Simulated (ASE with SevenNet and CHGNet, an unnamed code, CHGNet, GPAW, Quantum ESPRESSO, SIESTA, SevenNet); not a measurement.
## V/W superlattice along [001] (64 atoms) in machine-learned potentials

Aim: run V/W superlattice along [001] (64 atoms) in machine-learned potentials and see how near its forces come to a plane-wave reference.

Method: the method is named at each step, in ASE with SevenNet and CHGNet.

## (1) Starting point

The cell holds 64 atoms: 32 V and 32 W. Cell: a = 6.195 Å, b = 6.195 Å, c = 24.789 Å, α = 90.0°, β = 90.0°, γ = 90.0°. Bcc lattice with in-plane constant 3.0975 Å; 4 periods of V and 4 of W along [001], 2 x 2 in-plane cells; the two parts stretched along z by 0.9633 and 1.0374; not relaxed, displaced by a Gaussian of 0.02 Å. Then every atom was moved at random, 0.03 Å r.m.s. a Cartesian component. Regions: V, 32 atoms (32 V); W, 32 atoms (32 W). The structure's axis is c.

The yardstick, on the same geometry:

* method: Kohn-Sham DFT, PBE, PAW, plane waves (unnamed code); cutoff 420 eV, Γ point, fermi-dirac smearing of 0.05 eV, spin polarised, started with 32 parallel moments, ending at 14.9 μB in the cell; PAW set soft_2
* r.m.s. force component: 0.4136 eV/Å
* longest force: 1.547 eV/Å
* pressure: 3.38 GPa
* SCF cycles: 39
* time: 95 s on 4 threads of Arm Neoverse V2, shared host
* CPU time: 6.3 min

## (2) SevenNet 0 potential

Method: machine-learned interatomic potential SevenNet 0, trained on PBE(+U) plane-wave data.

run.py

```python
import numpy as np
from ase.io import read
import mlip  # loads the published weights by name

atoms = read("structure.xyz")
atoms.calc = mlip.calc("7net-0")
energy = atoms.get_potential_energy()
forces = atoms.get_forces()
print(f"energy {energy:.6f} eV")
print("forces (eV/A)")
for i, (a, f) in enumerate(zip(atoms, forces)):
    print(f"{i:4d} {a.symbol:2s} {f[0]:10.5f} {f[1]:10.5f} {f[2]:10.5f}")
stress = -atoms.get_stress(voigt=False) * 160.21766
print("stress (GPa, compression positive)")
for row in stress:
    print(" ".join(f"{x:10.4f}" for x in row))
```

structure.xyz

```xyz
64
Lattice="6.19500 0.00000 0.00000 0.00000 6.19500 0.00000 0.00000 0.00000 24.78867" Properties=species:S:1:pos:R:3 pbc="T T T"
V 0.01549 0.00539 0.03867
V 3.11014 0.00291 24.73215
V 6.17505 3.10475 0.00570
V 6.15225 6.14817 3.01281
V 1.52719 1.59490 1.45782
V 3.05686 3.13814 24.78470
V 3.09056 6.18044 3.04653
V 4.62271 1.59534 1.53343
V 6.15888 3.08932 3.02298
V 1.57731 4.64538 1.48608
V 6.16155 6.16093 5.99142
V 1.50712 1.47968 4.53335
V 3.05513 3.08629 2.99249
V 4.64997 4.60072 1.48583
V 3.06101 6.15362 5.94854
V 4.58926 1.52143 4.42230
V 6.16842 3.05395 5.94507
V 1.57793 4.67382 4.45626
V 0.00966 0.05799 8.91896
V 1.60296 1.52570 7.48593
V 3.04230 3.08802 5.99117
V 4.65839 4.64105 4.48377
V 3.12383 0.03810 8.86592
V 4.65963 1.52955 7.42916
V 6.14439 3.06721 8.92169
V 1.58443 4.63151 7.50551
W 0.04169 0.02912 11.92806
V 1.53413 1.50210 10.40009
V 3.10617 3.12315 8.89170
V 4.71576 4.66868 7.48196
W 3.07681 6.17388 11.95483
V 4.60679 1.53035 10.44272
W 0.02131 3.06510 11.88096
V 1.52967 4.68144 10.45908
W 6.11948 0.04937 15.20487
W 1.60475 1.44021 13.54032
W 3.09985 3.15604 11.89187
V 4.62630 4.65183 10.44694
W 3.06652 0.00836 15.18727
W 4.67407 1.56504 13.52594
W 6.16210 3.11999 15.07325
W 1.56486 4.62612 13.52966
W 0.06344 6.19227 18.34386
W 1.56238 1.54472 16.74549
W 3.04862 3.13244 15.14265
W 4.64043 4.70857 13.42629
W 3.11633 0.04584 18.36295
W 4.58542 1.58450 16.78714
W 6.12723 3.06405 18.34510
W 1.46152 4.64408 16.62204
W 6.18304 6.17871 21.60580
W 1.65679 1.54547 19.90704
W 3.12581 3.16781 18.38253
W 4.63008 4.69048 16.78119
W 3.10159 6.16080 21.57581
W 4.66440 1.49640 19.97223
[... 4 atom lines left out ...]
W 4.63931 4.62475 19.98810
W 4.62042 1.51734 23.13527
W 1.46338 4.63628 23.17716
W 4.69550 4.62661 23.18583
```

Command:

```bash
OMP_NUM_THREADS=1 python run.py > output.txt
```

Numbers of over 12 decimals in the logs are rounded to 6 here.

Log:

```text
energy -700.057190 eV
forces (eV/A)
   0 V    -0.08776    0.10405    0.29287
   1 V    -0.09546    0.01398    0.40827
   2 V    -0.00195   -0.13544    0.40492
   3 V     0.07948    0.09413   -0.20533
   4 V     0.00538   -0.14075    0.16258
   5 V     0.09897   -0.14121    0.29340
   6 V    -0.03711    0.02802   -0.30581
   7 V     0.00985   -0.15876   -0.15010
   8 V     0.03209   -0.03365   -0.19796
   9 V    -0.10095    0.06757    0.11546
  10 V     0.05999    0.01573   -0.00099
  11 V     0.00822    0.16146   -0.14878
  12 V     0.02730   -0.00288   -0.16430
  13 V    -0.01657    0.18440    0.09195
  14 V     0.04272    0.04630    0.05968
  15 V     0.07768    0.03211    0.05645
  16 V     0.01788    0.02946    0.08367
  17 V    -0.10891   -0.16540    0.01387
  18 V    -0.02496   -0.20459   -0.20332
  19 V    -0.16861    0.09956   -0.08747
  20 V     0.07912   -0.03191   -0.00869
  21 V    -0.03282   -0.07170   -0.06877
  22 V    -0.03540   -0.11328    0.07630
  23 V     0.01258    0.10835    0.04919
[...]
56 W     0.24334   -0.59241   -0.31920
  57 W     0.22360    0.07654    0.41313
  58 W     0.07911   -0.36967    1.03111
  59 W    -0.08911    0.20859    0.13736
  60 W     0.22294    0.27406   -0.20270
  61 W     0.07754    0.16629    1.37806
  62 W     0.75913    0.14359    1.08684
  63 W    -0.65918    0.13632    1.17858
stress (GPa, compression positive)
    4.1879    -0.0942     0.0211
   -0.0942     4.2389     0.0752
    0.0211     0.0752     3.7036
```

Banners, paths, timers and routine set-up lines are dropped from the logs unmarked, and long logs keep their key lines alone; longer cuts are marked.

Against the reference:

* r.m.s. force component: 0.393 eV/Å
* r.m.s. difference of force components: 199.4 meV/Å
* longest difference of force vectors: 841.9 meV/Å
* force difference over r.m.s. force: 48.23 %
* slope of forces against the reference's: 0.8352
* correlation of force components: 0.8789
* pressure: 4.043 GPa
* pressure difference: 0.6633 GPa

Length of the force difference by element (eV/Å):

| element | atoms | mean | most |
| --- | --- | --- | --- |
| V | 32 | 0.29 | 0.84 |
| W | 32 | 0.31 | 0.65 |

The surroundings of W36, which bears the longest force, nearest first, numbered as they follow in the input and with coordinates relative to it.

| atom | x | y | z | distance (Å) | Fx | Fy | Fz (eV/Å) |
| --- | --- | --- | --- | --- | --- | --- | --- |
| W36 | 0.00 | 0.00 | 0.00 | 0.00 | -0.60 | 1.41 | 0.23 |
| W31 | 1.47 | -1.46 | -1.59 | 2.61 | 0.30 | 0.39 | -1.31 |
| W39 | 1.46 | -1.43 | 1.65 | 2.63 | 0.56 | -0.04 | -0.38 |
| W27 | -1.56 | -1.41 | -1.61 | 2.65 | -0.39 | -0.13 | -0.79 |
| W45 | 1.44 | 1.69 | 1.60 | 2.74 | 0.56 | -0.30 | -0.21 |
| W35 | -1.68 | -1.39 | 1.66 | 2.74 | 0.23 | -0.16 | -0.72 |
| W41 | -1.64 | 1.68 | 1.53 | 2.80 | -0.09 | -0.23 | 0.39 |
| W37 | 1.50 | 1.72 | -1.65 | 2.81 | -0.04 | -0.72 | -0.46 |
| W33 | -1.58 | 1.62 | -1.66 | 2.81 | -0.08 | 0.11 | -0.27 |

Atoms are counted from 1 here, from 0 in the log.

Forces lie 48 % from the reference's.

## (3) CHGNet r2SCAN potential

Method: machine-learned interatomic potential CHGNet r2SCAN, trained on r2SCAN plane-wave data.

run.py, as its differences from that of step 2:

```diff
@@ -5,3 +5,3 @@
 atoms = read("structure.xyz")
-atoms.calc = mlip.calc("7net-0")
+atoms.calc = mlip.calc("chgnet-r2scan")
 energy = atoms.get_potential_energy()
```

structure.xyz is that of step 2.

Log:

```text
CHGNet vr2scan initialized with 412,525 parameters
CHGNet will run on cpu
energy -2092.791016 eV
forces (eV/A)
   0 V    -0.02800    0.04749   -0.18632
   1 V    -0.03611    0.03787    0.00061
   2 V    -0.00140   -0.06637   -0.10726
   3 V     0.05474    0.06890   -0.01888
   4 V    -0.00788   -0.06937    0.00195
   5 V     0.05442   -0.12971   -0.13722
   6 V    -0.00388    0.04672   -0.06968
   7 V     0.00121   -0.14465   -0.13830
   8 V     0.02487   -0.04579   -0.05582
   9 V    -0.07980    0.04102   -0.05980
  10 V     0.05503   -0.03381   -0.00051
  11 V    -0.04885    0.16438   -0.02173
  12 V     0.08207    0.01829   -0.03093
  13 V    -0.02032    0.13590   -0.02505
  14 V     0.05668    0.05492   -0.03311
  15 V    -0.01636    0.00213    0.09746
  16 V     0.02475    0.00146   -0.02075
  17 V    -0.05887   -0.13129    0.08944
  18 V     0.01512   -0.21178    0.10037
  19 V    -0.12433    0.09890   -0.21640
  20 V     0.08990   -0.06033   -0.03070
  21 V    -0.01731   -0.09720    0.02917
  22 V    -0.03861   -0.06954    0.19502
  23 V     0.01021    0.11143   -0.15966
[...]
56 W     0.13777   -0.33900    0.01939
  57 W     0.11079    0.07009    0.20800
  58 W     0.02941   -0.21481    0.80109
  59 W    -0.05811    0.08764    0.28528
  60 W     0.02921    0.07148    0.03056
  61 W     0.03594    0.09357    1.04970
  62 W     0.51408    0.11462    0.84348
  63 W    -0.46080    0.07068    0.86900
stress (GPa, compression positive)
    0.7412    -0.0136    -0.0057
   -0.0136     0.6073     0.0391
   -0.0057     0.0391    -0.1491
```

Against the reference:

- r.m.s. force component: 0.2355 eV/Å
- r.m.s. difference of force components: 238.5 meV/Å
- longest difference of force vectors: 882.7 meV/Å
- force difference over r.m.s. force: 57.66 %
- slope of forces against the reference's: 0.4959
- correlation of force components: 0.8708
- pressure: 0.3998 GPa
- pressure difference: -2.98 GPa

Against the first run (48 %), the force difference from the reference is 58 %; this potential was trained at another functional than the reference's, which explains only part of so large a difference.

## (4) CHGNet 0.3.0 potential

Method: machine-learned interatomic potential CHGNet 0.3.0, trained on PBE(+U) plane-wave data.

run.py, as its differences from that of step 3:

```diff
@@ -5,3 +5,3 @@
 atoms = read("structure.xyz")
-atoms.calc = mlip.calc("chgnet-r2scan")
+atoms.calc = mlip.calc("chgnet-0.3.0")
 energy = atoms.get_potential_energy()
```

structure.xyz is that of step 3.

Log:

```text
CHGNet v0.3.0 initialized with 412,525 parameters
CHGNet will run on cpu
energy -698.416992 eV
forces (eV/A)
   0 V    -0.07802    0.08255   -0.04990
   1 V    -0.03319    0.05726    0.24465
   2 V    -0.00001   -0.10644   -0.00657
   3 V     0.18621    0.18247   -0.23195
   4 V     0.01814   -0.23340    0.20414
   5 V     0.13152   -0.15962   -0.07381
   6 V    -0.04619    0.08144   -0.49982
   7 V    -0.03443   -0.27665   -0.24378
   8 V     0.18503   -0.04368   -0.15216
   9 V    -0.12592    0.12466    0.08313
  10 V     0.21202    0.03385   -0.12269
  11 V    -0.09397    0.30285   -0.23038
  12 V     0.04745   -0.00396   -0.02031
  13 V    -0.08413    0.29344    0.06648
  14 V     0.27774    0.08645    0.09084
  15 V     0.05746    0.09623    0.43811
  16 V     0.11142    0.07187    0.07800
  17 V    -0.32107   -0.38946    0.23865
  18 V    -0.00332   -0.32780    0.13279
  19 V    -0.34496    0.18794   -0.32571
  20 V     0.28046   -0.00983   -0.19405
  21 V    -0.17743   -0.24602    0.12407
  22 V    -0.00910   -0.21588    0.40040
  23 V    -0.09671    0.19571   -0.17876
[...]
56 W     0.22108   -0.45856   -0.17252
  57 W     0.11777    0.09957    0.23028
  58 W     0.02912   -0.30342    1.06857
  59 W    -0.09060    0.10018    0.22200
  60 W     0.07015    0.13042   -0.09716
  61 W     0.04430    0.11568    1.39103
  62 W     0.71145    0.18130    1.10445
  63 W    -0.61372    0.07017    1.16565
stress (GPa, compression positive)
    4.0205    -0.0291     0.0283
   -0.0291     4.0112     0.0123
    0.0283     0.0123     2.9179
```

Numbers from this run, and their distance from the reference:

```
r.m.s. force component                  : 0.3434 eV/Å
r.m.s. difference of force components   : 210.9 meV/Å
longest difference of force vectors     : 631.4 meV/Å
force difference over r.m.s. force      : 51 %
slope of forces against the reference's : 0.7146
correlation of force components         : 0.8607
pressure                                : 3.65 GPa
pressure difference                     : 0.2697 GPa
```

Against the first run (48 %), the force difference from the reference is 51 %.

## (5) Side by side

Differences are against the plane-wave reference, forces as r.m.s. over components; share is that over the reference's r.m.s. force, slope the least-squares factor from reference forces to these. Total energies of different programs have different zeros and aren't compared.

| run | Δ force, r.m.s. (meV/Å) | share (%) | slope | Δ pressure (GPa) | cores | CPU time | memory (GiB) |
| --- | --- | --- | --- | --- | --- | --- | --- |
| reference | - | - | - | - | 4 | 6.3 min | 2.8 |
| SevenNet 0 potential | 199 | 48.2 | 0.835 | 0.663 | - | - | - |
| CHGNet r2SCAN potential | 238 | 57.7 | 0.496 | -2.98 | - | - | - |
| CHGNet 0.3.0 potential | 211 | 51.0 | 0.715 | 0.270 | - | - | - |

CPU time is summed over cores on a shared host, where runs went side by side, so it is rough. Memory under MPI is the largest rank's times the ranks.

## (6) Results

```
nearest in forces : SevenNet 0 potential, 48 %
```

Machine-learned potentials differ by 48 % (SevenNet 0 potential) to 58 % (CHGNet r2SCAN potential); they were trained on other programs' data, some at another functional. Among those trained on PBE data the slope goes as low as 0.71, with a correlation of 0.86, so directions differ as well as sizes. Machine-learned potentials mimic data converged in k, so the reference's own k-point error enters their differences. In the spin-polarised runs the search for a state of lower energy was switched off. The run was spin polarised, started with 32 parallel moments, ending at 14.9 μB in the cell; that starting order needn't be the real material's, and it bears on forces, charges and levels. The host structure and its lattice constant were typed by rule, without a check against the phase diagram. The reference's pressure of 3.4 GPa belongs to a cell and atoms that aren't relaxed at this level. The electronic-structure runs sample only Γ, in a cell whose shortest periodic width is 6 Å, which is coarse for a cell with partly filled levels. Spin–orbit coupling is left out, which matters for the levels of the heavy elements.

[Also dropped from logs without a mark: logging warnings of Python, and SIESTA's first energy breakdown and zero terms.]

[Logs are printed without paths, hosts, clocks, repeated set-up lines and the standing remarks that a program may print on its own settings, such as how far it seeks lower states.]

[Hosts, paths, dates, database ids (printed as entryN), source tags and the programs' standing remarks are cut or masked in the printed files.]

[This study's Quantum ESPRESSO runs used version 7.5.]
